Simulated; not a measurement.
# NbB2/SiC/NbB2: current against voltage, part 2 of 5

Wanted: I(V) for NbB2/SiC/NbB2. Both electrodes are NbB2 AlB2(0001); the barrier is SiC wurtzite(0001) (whole bilayers). In the first transport cell, after relaxation, the nearest pair of electrode and barrier is B–Si at 3.03 Å, along the normal, too long for a bond, at the lower face and B–Si at 2.92 Å, at a slant, too long for a bond, at the upper one. A gap without bonds adds to the barrier. All share a net of side 3.11 Å, which strains the lower electrode by +0.0 % and the barrier by +0.7 %, against typed lattice constants near PBE's. The first steps treat the bulk electrodes alone.

PBE DFT, plane waves, PAW files (the session's first sound run).

So far: The structure; The strained electrode.

## Step 3: Relaxing the interfaces

System of this step: NbB2/SiC/NbB2. The cell holds 20 atoms: 4 Nb, 8 B, 4 C and 4 Si. Its edges and angles: a = 3.110 Å, b = 3.110 Å, c = 36.351 Å, α = 90.0°, β = 90.0°, γ = 120.0°. Vacuum lies along c.

The starting distances are typed guesses, too rough for a quantity that is exponential in distance. A short slab in vacuum serves: only the barrier and the layers next to it are taken over, and later cells can add or drop layers in the barrier's middle. The dipole correction removes the field that unlike faces would set up across the vacuum.

input.yaml

```yaml
crystal:
  lattice:
    - [3.11, 0.0, 0.0]
    - [-1.555, 2.6933390058, 0.0]
    - [0.0, 0.0, 36.3513282718]
  atoms:
    - { symbol: Nb, position: [0.0, 0.0, 0.2200744892] }
    - { symbol: B, position: [0.33333333, 0.66666667, 0.2657399457] }
    - { symbol: B, position: [0.66666667, 0.33333333, 0.2657399457] }
    - { symbol: Nb, position: [0.0, 0.0, 0.3114054022] }
    - { symbol: B, position: [0.33333333, 0.66666667, 0.3570708587] }
    - { symbol: B, position: [0.66666667, 0.33333333, 0.3570708587] }
    - { symbol: C, position: [0.0, 0.0, 0.3873311009] }
    - { symbol: Si, position: [0.33333333, 0.66666667, 0.4044084572] }
    - { symbol: C, position: [0.33333333, 0.66666667, 0.4567512482] }
    - { symbol: Si, position: [0.0, 0.0, 0.4738286045] }
    - { symbol: C, position: [0.0, 0.0, 0.5261713955] }
    - { symbol: Si, position: [0.33333333, 0.66666667, 0.5432487518] }
    - { symbol: C, position: [0.33333333, 0.66666667, 0.5955915428] }
    - { symbol: Si, position: [0.0, 0.0, 0.6126688991] }
    - { symbol: B, position: [0.33333333, 0.66666667, 0.6429291413] }
    - { symbol: B, position: [0.66666667, 0.33333333, 0.6429291413] }
    - { symbol: Nb, position: [0.0, 0.0, 0.6885945978] }
    - { symbol: B, position: [0.33333333, 0.66666667, 0.7342600543] }
    - { symbol: B, position: [0.66666667, 0.33333333, 0.7342600543] }
    - { symbol: Nb, position: [0.0, 0.0, 0.7799255108] }
kpoints:
  mp_grid: { grid: [8, 8, 1] }
scf:
  occupations: { method: fermi_dirac, width: 0.1 }
  max_iter: 150
hamiltonian:
  xc: pbe
efield:
  axis: 3
  dipole_correction: true
relax:
  f_tol: 0.04
  max_steps: 60
output:
  forces: true
```

The run is started by

```sh
dft run input.yaml --threads 4 --pin off --max-ram 16384MiB --backend cpu --events-out ev --progress --plain --runs-dir out
```

Numbers of over 12 decimals in the logs are rounded to 6 here.

Log:

```text
[...]
Crystal: 20 atoms, lattice volume = 304.489 Å³
Basis set: ecut = 420 eV, 5941 PW (Γ), exchange–correlation on 48×48×486 points (8 copies of the dense FFT grid, shifted against one another)
Bands: 74, of which v1, the nominal top of the filled ones, is band 54 counted from 1 (53 counted from 0)
Symmetry: 6 space group operations
[...]
k-points: 10 of 64 (time reversal used)
[...]
SCF iter   1: F=—  HF=-22996.948389 eV  |F-HF|=—  |Δ(HF+E_count)|=         —  Δρ=1.84e-2  dr2=1.07e2  ethr=1.77e-3  p=0.031 e·Å  D=1.83e-2 V/Å  ΔV_dip=-0.66 eV  dr2_dipole=1.21e2  V_vac-E_F(+/−)=4.52/5.19 eV  ⟨swp⟩=8.3  Hψ=3985  notcnv=0  defer=11
efield: sawtooth ramp at fractional position 0.9500 (placed from the atoms, in the widest stretch of the axis that holds none; the zero of the levels goes with the place), width 0.1000; the density the first Hamiltonian is built on has a dipole p = 0.031 e·Å; the dipole correction subtracts the counter field D = 1.83e-2 V/Å, which shifts the + side's vacuum level by -0.66 eV against the − side's; the planar-averaged density in the ramp window peaks in size at 3.4e-5 e/Å³
[...]
SCF iter   2: F=—  HF=-22996.347332 eV  |F-HF|=—  |Δ(HF+E_count)|=   6.01e-1  Δρ=6.77e-3  dr2=4.94e0  ethr=1.77e-3  p=-0.004 e·Å  D=-2.66e-3 V/Å  ΔV_dip=0.10 eV  dr2_dipole=5.33e0  V_vac-E_F(+/−)=4.78/4.68 eV  ⟨swp⟩=3.5  Hψ=1226  notcnv=0  defer=22
[...]
SCF iter   7: F=-22996.297699 eV  HF=-22996.297714 eV  |F-HF|=1.52e-5  |Δ(HF+E_count)|=   4.34e-8  Δρ=3.15e-5  dr2=1.23e-5  ethr=3.70e-8  p=-0.002 e·Å  D=-1.21e-3 V/Å  ΔV_dip=0.04 eV  dr2_dipole=5.61e-6  V_vac-E_F(+/−)=4.59/4.55 eV  ⟨swp⟩=5.2  Hψ=2694  notcnv=0
SCF 1 converged in 7 iterations: F = -22996.297699 eV  dr2 = 1.23e-5
[...]
relax step   1: F+E_penalty+E_count = -22996.29769928 eV  Δ(F+E_penalty+E_count) = +0.000e0 eV  max|allowed force component| = 7.491e0 eV/Å  Δτ_max = 0.0000 Å  (7 SCF iters, dr2 threshold 4.00e-5 eV, accepted)
[...]
SCF iter   1: F=—  HF=-22999.166773 eV  |F-HF|=—  |Δ(HF+E_count)|=         —  Δρ=1.91e-2  dr2=1.12e1  ethr=3.10e-3  p=-0.002 e·Å  D=-1.21e-3 V/Å  ΔV_dip=0.04 eV  dr2_dipole=6.83e-1  V_vac-E_F(+/−)=4.64/4.59 eV  ⟨swp⟩=6.0  Hψ=2416  notcnv=0  defer=8
efield: sawtooth ramp at fractional position 0.9500 (handed on by an earlier solve), width 0.1000; the density the first Hamiltonian is built on has a dipole p = -0.002 e·Å; the dipole correction subtracts the counter field D = -1.21e-3 V/Å, which shifts the + side's vacuum level by +0.04 eV against the − side's; the planar-averaged density in the ramp window peaks in size at 8.8e-6 e/Å³
[...]
SCF iter   2: F=—  HF=-22998.808393 eV  |F-HF|=—  |Δ(HF+E_count)|=   3.58e-1  Δρ=1.25e-2  dr2=2.49e0  ethr=3.10e-3  p=0.002 e·Å  D=1.11e-3 V/Å  ΔV_dip=-0.04 eV  dr2_dipole=1.70e0  V_vac-E_F(+/−)=4.32/4.36 eV  ⟨swp⟩=3.0  Hψ=1427  notcnv=0  defer=19
[...]
SCF iter   7: F=-22998.528287 eV  HF=-22998.528295 eV  |F-HF|=8.05e-6  |Δ(HF+E_count)|=   1.55e-5  Δρ=3.75e-5  dr2=9.46e-6  ethr=9.26e-8  p=0.003 e·Å  D=1.63e-3 V/Å  ΔV_dip=-0.06 eV  dr2_dipole=1.02e-6  V_vac-E_F(+/−)=4.40/4.46 eV  ⟨swp⟩=4.0  Hψ=3005  notcnv=0
SCF 2 converged in 7 iterations: F = -22998.528287 eV  dr2 = 9.46e-6
relax step   2: F+E_penalty+E_count = -22998.52828681 eV  Δ(F+E_penalty+E_count) = -2.231e0 eV  max|allowed force component| = 5.094e0 eV/Å  Δτ_max = 0.1940 Å  (7 SCF iters, dr2 threshold 1.00e-4 eV, accepted)
SCF iter   1: F=—  HF=-23001.783073 eV  |F-HF|=—  |Δ(HF+E_count)|=         —  Δρ=1.94e-2  dr2=8.15e0  ethr=3.10e-3  p=0.003 e·Å  D=1.63e-3 V/Å  ΔV_dip=-0.06 eV  dr2_dipole=4.04e0  V_vac-E_F(+/−)=4.51/4.57 eV  ⟨swp⟩=6.8  Hψ=2592  notcnv=0  defer=8
[...]
SCF iter   7: F=-23001.124684 eV  HF=-23001.124693 eV  |F-HF|=9.51e-6  |Δ(HF+E_count)|=   1.11e-5  Δρ=3.38e-5  dr2=1.18e-5  ethr=9.26e-8  p=0.005 e·Å  D=3.13e-3 V/Å  ΔV_dip=-0.11 eV  dr2_dipole=3.17e-10  V_vac-E_F(+/−)=4.34/4.45 eV  ⟨swp⟩=3.7  Hψ=2995  notcnv=0
SCF 3 converged in 7 iterations: F = -23001.124684 eV  dr2 = 1.18e-5
relax step   3: F+E_penalty+E_count = -23001.12468383 eV  Δ(F+E_penalty+E_count) = -2.596e0 eV  max|allowed force component| = 3.385e0 eV/Å  Δτ_max = 0.1936 Å  (7 SCF iters, dr2 threshold 1.00e-4 eV, accepted)
[... from here on, the SCF cycles and remarks between the steps are left out ...]
relax step   4: F+E_penalty+E_count = -23002.38619392 eV  Δ(F+E_penalty+E_count) = -1.262e0 eV  max|allowed force component| = 2.285e0 eV/Å  Δτ_max = 0.2000 Å  (6 SCF iters, dr2 threshold 1.00e-4 eV, accepted)
relax step   5: F+E_penalty+E_count = -23003.29840917 eV  Δ(F+E_penalty+E_count) = -9.122e-1 eV  max|allowed force component| = 1.342e0 eV/Å  Δτ_max = 0.1974 Å  (6 SCF iters, dr2 threshold 1.00e-4 eV, accepted)
relax step   6: F+E_penalty+E_count = -23003.91858387 eV  Δ(F+E_penalty+E_count) = -6.202e-1 eV  max|allowed force component| = 1.179e0 eV/Å  Δτ_max = 0.1948 Å  (6 SCF iters, dr2 threshold 1.00e-4 eV, accepted)
relax step   7: F+E_penalty+E_count = -23004.44984316 eV  Δ(F+E_penalty+E_count) = -5.313e-1 eV  max|allowed force component| = 8.449e-1 eV/Å  Δτ_max = 0.2000 Å  (7 SCF iters, dr2 threshold 1.00e-4 eV, accepted)
relax step   8: F+E_penalty+E_count = -23004.82919642 eV  Δ(F+E_penalty+E_count) = -3.794e-1 eV  max|allowed force component| = 3.410e-1 eV/Å  Δτ_max = 0.2000 Å  (7 SCF iters, dr2 threshold 1.00e-4 eV, accepted)
relax step   9: F+E_penalty+E_count = -23005.02370425 eV  Δ(F+E_penalty+E_count) = -1.945e-1 eV  max|allowed force component| = 1.399e-1 eV/Å  Δτ_max = 0.2000 Å  (8 SCF iters, dr2 threshold 1.89e-5 eV, accepted)
relax step  10: F+E_penalty+E_count = -23005.09514993 eV  Δ(F+E_penalty+E_count) = -7.145e-2 eV  max|allowed force component| = 8.793e-2 eV/Å  Δτ_max = 0.2000 Å  (9 SCF iters, dr2 threshold 3.19e-6 eV, accepted)
relax step  11: F+E_penalty+E_count = -23005.10017901 eV  Δ(F+E_penalty+E_count) = -5.029e-3 eV  max|allowed force component| = 7.890e-2 eV/Å  Δτ_max = 0.0538 Å  (9 SCF iters, accepted)
relax step  12: F+E_penalty+E_count = -23005.10088205 eV  Δ(F+E_penalty+E_count) = -7.030e-4 eV  max|allowed force component| = 8.759e-3 eV/Å  Δτ_max = 0.0132 Å  (6 SCF iters, dr2 threshold 2.46e-6 eV, accepted)
[...]
SCF iter   3: F=-23005.100882 eV  HF=-23005.100882 eV  |F-HF|=4.17e-8  |Δ(HF+E_count)|=   1.60e-8  Δρ=2.00e-6  dr2=4.78e-8  ethr=9.26e-11  p=0.002 e·Å  D=1.01e-3 V/Å  ΔV_dip=-0.04 eV  dr2_dipole=4.68e-9  V_vac-E_F(+/−)=4.44/4.47 eV  ⟨swp⟩=3.1  Hψ=2909  notcnv=0
[...]
SCF 13 converged in 3 iterations: F = -23005.100882 eV  dr2 = 4.78e-8
relax step  13: F+E_penalty+E_count = -23005.10088218 eV  Δ(F+E_penalty+E_count) = -1.333e-7 eV  max|allowed force component| = 8.738e-3 eV/Å  Δτ_max = 0.0000 Å  (3 SCF iters, accepted)
SCF converged after 3 iterations
Free energy (F): -23005.100882 eV
[...]
Internal energy: -23004.842443 eV  (E = F + TS)
E sigma→0 (E₀):  -23004.971663 eV
Entropy (-TS):   -0.258439 eV (-12.922 meV/atom)
Fermi energy:    7.641903 eV
Dipole field:    D = 0.001088 V/Å  (p = 0.001831 e·Å, saw-weighted, corrected)
Work function:   Φ+ = 4.4361 eV (in doubt: plateau slope 2.0e-2 eV/Å)   Φ− = 4.4764 eV (in doubt: plateau slope 1.6e-2 eV/Å)
Levels:          The Fermi level and band energies are counted from a zero that moves with the ramp; work functions are not
Vacuum region:   at the solve's end the planar-averaged density reaches 1.48e-4 e/Å³ inside the ramp window [0.9225, 0.0775] (bound 1e-5 e/Å³)
[...]
--- Forces (eV/Å), atoms counted from 1 ---
  atom   1  Nb     0.00000000     0.00000000     0.00139792
  atom   2  B     -0.00000000    -0.00000000    -0.00252719
  atom   3  B      0.00000000     0.00000000    -0.00170310
  atom   4  Nb     0.00000000     0.00000000     0.00041898
  atom   5  B      0.00000000    -0.00000000    -0.00453169
  atom   6  B      0.00000000     0.00000000    -0.00100468
  atom   7  C      0.00000000    -0.00000000     0.00030622
  atom   8  Si     0.00000000     0.00000000     0.00318960
  atom   9  C      0.00000000     0.00000000    -0.00578259
  atom  10  Si     0.00000000    -0.00000000     0.00874466
  atom  11  C      0.00000000    -0.00000000     0.00063327
  atom  12  Si     0.00000000     0.00000000    -0.00442441
  atom  13  C     -0.00000000     0.00000000    -0.00139365
  atom  14  Si     0.00000000    -0.00000000     0.00155496
  atom  15  B      0.00000000    -0.00000000     0.00149132
  atom  16  B      0.00000000     0.00000000     0.00270004
  atom  17  Nb     0.00000000    -0.00000000    -0.00092393
  atom  18  B      0.00000000    -0.00000000    -0.00293900
  atom  19  B      0.00000000     0.00000000     0.00179331
  atom  20  Nb     0.00000000     0.00000000     0.00314013
  max |Σ_I F_I| component: 1.40e-4 eV/Å
--- Relaxed structure (13 steps of the walk, 13 accepted, 0 SCFs on fresh bases) ---
  F+E_penalty+E_count = -23005.10088218 eV   max|allowed force component| = 8.738e-3 eV/Å
  atoms:
    - { symbol: Nb, position: [-6.492221082901014e-17, 3.1826393109268665e-17, 0.187808] }
    - { symbol: B, position: [0.333333, 0.666667, 0.229027] }
    - { symbol: B, position: [0.666667, 0.333333, 0.229032] }
    - { symbol: Nb, position: [-6.889076081704246e-17, 3.1826393109268665e-17, 0.274551] }
    - { symbol: B, position: [0.333333, 0.666667, 0.319641] }
    - { symbol: B, position: [0.666667, 0.333333, 0.319633] }
    - { symbol: C, position: [-3.1748194457571713e-17, 3.1826393109268665e-17, 0.393410] }
    - { symbol: Si, position: [0.333333, 0.666667, 0.403121] }
    - { symbol: C, position: [0.333333, 0.666667, 0.458288] }
    - { symbol: Si, position: [-3.7183704434014407e-17, 3.1826393109268665e-17, 0.473625] }
    - { symbol: C, position: [-3.616892111560988e-17, 3.1826393109268665e-17, 0.527141] }
    - { symbol: Si, position: [0.333333, 0.666667, 0.543429] }
    - { symbol: C, position: [0.333333, 0.666667, 0.596959] }
    - { symbol: Si, position: [-3.584656264951655e-17, 3.1826393109268665e-17, 0.614011] }
    - { symbol: B, position: [0.333333, 0.666667, 0.678628] }
    - { symbol: B, position: [0.666667, 0.333333, 0.677213] }
    - { symbol: Nb, position: [-5.95038171089801e-18, 3.182639310926866e-17, 0.724494] }
    - { symbol: B, position: [0.333333, 0.666667, 0.769815] }
    - { symbol: B, position: [0.666667, 0.333333, 0.769548] }
    - { symbol: Nb, position: [-1.0446584241590689e-17, 3.1826393109268665e-17, 0.810627] }
```

Wall time 69 s (4 threads of Arm Neoverse V1, shared host); peak memory 0.86 GiB; 4.5 min of CPU time.

Relaxation path:

```
step  energy less that of the first step (eV)  largest force component (eV/Å)
   1                                   0.0000                          7.4909
   2                                  -2.2306                          5.0944
   3                                  -4.8270                          3.3847
   4                                  -6.0885                          2.2854
   5                                  -7.0007                          1.3423
   6                                  -7.6209                          1.1786
   7                                  -8.1521                          0.8449
   8                                  -8.5315                          0.3410
   9                                  -8.7260                          0.1399
  10                                  -8.7975                          0.0879
  11                                  -8.8025                          0.0789
  12                                  -8.8032                          0.0088
  13                                  -8.8032                          0.0087
```

The run keeps the 6 symmetry operations that it works with, so distortions that break them were not tested.

The atoms that moved most (Å):

```
atom     dx     dy      dz  length
  B6  0.000  0.000  -1.361   1.361
  B5  0.000  0.000  -1.361   1.361
 Nb4  0.000  0.000  -1.340   1.340
  B2  0.000  0.000  -1.335   1.335
  B3  0.000  0.000  -1.334   1.334
Nb17  0.000  0.000   1.305   1.305
 B15  0.000  0.000   1.298   1.298
 B18  0.000  0.000   1.292   1.292
```

The relaxed structure:

```cif
data_structure
_symmetry_space_group_name_H-M 'P 1'
_symmetry_Int_Tables_number 1
_cell_length_a 3.1100
_cell_length_b 3.1100
_cell_length_c 36.3513
_cell_angle_alpha 90.000
_cell_angle_beta 90.000
_cell_angle_gamma 120.000
_cell_volume 304.49
loop_
_atom_site_label
_atom_site_type_symbol
_atom_site_fract_x
_atom_site_fract_y
_atom_site_fract_z
_atom_site_occupancy
Nb1 Nb 0.00000 0.00000 0.18781 1
B2 B 0.33333 0.66667 0.22903 1
B3 B 0.66667 0.33333 0.22903 1
Nb4 Nb 0.00000 0.00000 0.27455 1
B5 B 0.33333 0.66667 0.31964 1
B6 B 0.66667 0.33333 0.31963 1
C7 C 0.00000 0.00000 0.39341 1
Si8 Si 0.33333 0.66667 0.40312 1
C9 C 0.33333 0.66667 0.45829 1
Si10 Si 0.00000 0.00000 0.47362 1
C11 C 0.00000 0.00000 0.52714 1
Si12 Si 0.33333 0.66667 0.54343 1
C13 C 0.33333 0.66667 0.59696 1
Si14 Si 0.00000 0.00000 0.61401 1
B15 B 0.33333 0.66667 0.67863 1
B16 B 0.66667 0.33333 0.67721 1
Nb17 Nb 0.00000 0.00000 0.72449 1
B18 B 0.33333 0.66667 0.76981 1
B19 B 0.66667 0.33333 0.76955 1
Nb20 Nb 0.00000 0.00000 0.81063 1
```

Numbers from this step:

```
free energy  : -23005.1009 eV
Fermi energy : 7.642 eV
```

The largest force component on a free atom ends at 0.0087 eV/Å. At one or more of this run's solves the program warned of density in the dipole ramp over its bound, where dipole, forces and levels can be off.

[end of part 2 of 5]

[Logs are printed without paths, hosts, clocks, repeated set-up lines and the standing remarks that a program may print on its own settings, such as how far it seeks lower states.]

[Hosts, paths, dates, database ids (printed as entryN), source tags and the programs' standing remarks are cut or masked in the printed files.]
